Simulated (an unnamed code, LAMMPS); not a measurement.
**A faulty run on liquid 67SiO2-18Na2O-15SrO (mol %) at 3300 K (111 atoms)**

Program: the unnamed code. The cell: 26 Si, 14 Na, 6 Sr and 65 O.

Contents of input.yaml:

```yaml
crystal:
  lattice:
    - [11.68, 0.0, 0.0]
    - [0.0, 11.68, 0.0]
    - [0.0, 0.0, 11.68]
  atoms:
    - { symbol: Xx, position: [0.69885, 0.21122, 0.71434] }
    - { symbol: Si, position: [0.9285, 0.22779, 0.8749] }
    - { symbol: Si, position: [0.29372, 0.40956, 0.62558] }
    - { symbol: Si, position: [0.28952, 0.87079, 0.84465] }
    - { symbol: Si, position: [0.25432, 0.04602, 0.27055] }
    - { symbol: Si, position: [0.45279, 0.35739, 0.08907] }
    - { symbol: Si, position: [0.74808, 0.70345, 0.51777] }
    - { symbol: Si, position: [0.53051, 0.99452, 0.22527] }
    - { symbol: Si, position: [0.05395, 0.41888, 0.75561] }
    - { symbol: Si, position: [0.58675, 0.57365, 0.34301] }
    - { symbol: Si, position: [0.13679, 0.48096, 0.42301] }
    - { symbol: Si, position: [0.97456, 0.60573, 0.5974] }
    - { symbol: Si, position: [0.6987, 0.4448, 0.72498] }
    - { symbol: Si, position: [0.453, 0.4402, 0.82965] }
    - { symbol: Si, position: [0.29726, 0.82794, 0.45185] }
    - { symbol: Si, position: [0.63792, 0.8619, 0.95791] }
    - { symbol: Si, position: [0.45702, 0.66382, 0.98247] }
    - { symbol: Si, position: [0.13713, 0.81106, 0.67298] }
    [... 87 atom lines left out ...]
    - { symbol: O, position: [0.10824, 0.52239, 0.79817] }
    - { symbol: O, position: [0.95818, 0.49627, 0.24521] }
    - { symbol: O, position: [0.55415, 0.77034, 0.9266] }
    - { symbol: O, position: [0.64267, 0.9399, 0.53569] }
    - { symbol: O, position: [0.48676, 0.64096, 0.09575] }
    - { symbol: O, position: [0.92215, 0.28099, 0.25164] }
kpoints:
  mp_grid: { grid: [1, 1, 1] }
hamiltonian:
  xc: pbe
scf:
  occupations: { method: fermi_dirac, width: 0.284 }
  max_iter: 75
output:
  forces: true
```

Started as:

```bash
dft run input.yaml --threads 8 --pin off --max-ram 15872MiB --backend cpu --events-out ev --progress --plain --runs-dir out
```

The log of the run:

```text
Error: YAML parse error: error: line 7 column 17: `Xx` is not an element symbol (H … Og, case-exact)
 --> <input>:7:17
  |
5 |     - [0.0, 0.0, 11.68]
6 |   atoms:
7 |     - { symbol: Xx, position: [0.69885, 0.21122, 0.71434] }
  |                 ^ `Xx` is not an element symbol (H … Og, case-exact)
8 |     - { symbol: Si, position: [0.9285, 0.22779, 0.8749] }
9 |     - { symbol: Si, position: [0.29372, 0.40956, 0.62558] }
  |
```

The job ended after 0.01 s (8 threads of AMD EPYC 9B45 (Zen 5), shared host; peak memory 0.026 GiB).

Q: Name the fault and the fix.

An unknown element: crystal.atoms[0].symbol = "Xx".

The fix is to type the element's symbol rightly.

The program refused it before any cycle.

[Logs are printed without paths, hosts, clocks, repeated set-up lines and the standing remarks that a program may print on its own settings, such as how far it seeks lower states.]

[Hosts, paths, dates, database ids (printed as entryN), source tags and the programs' standing remarks are cut or masked in the printed files.]
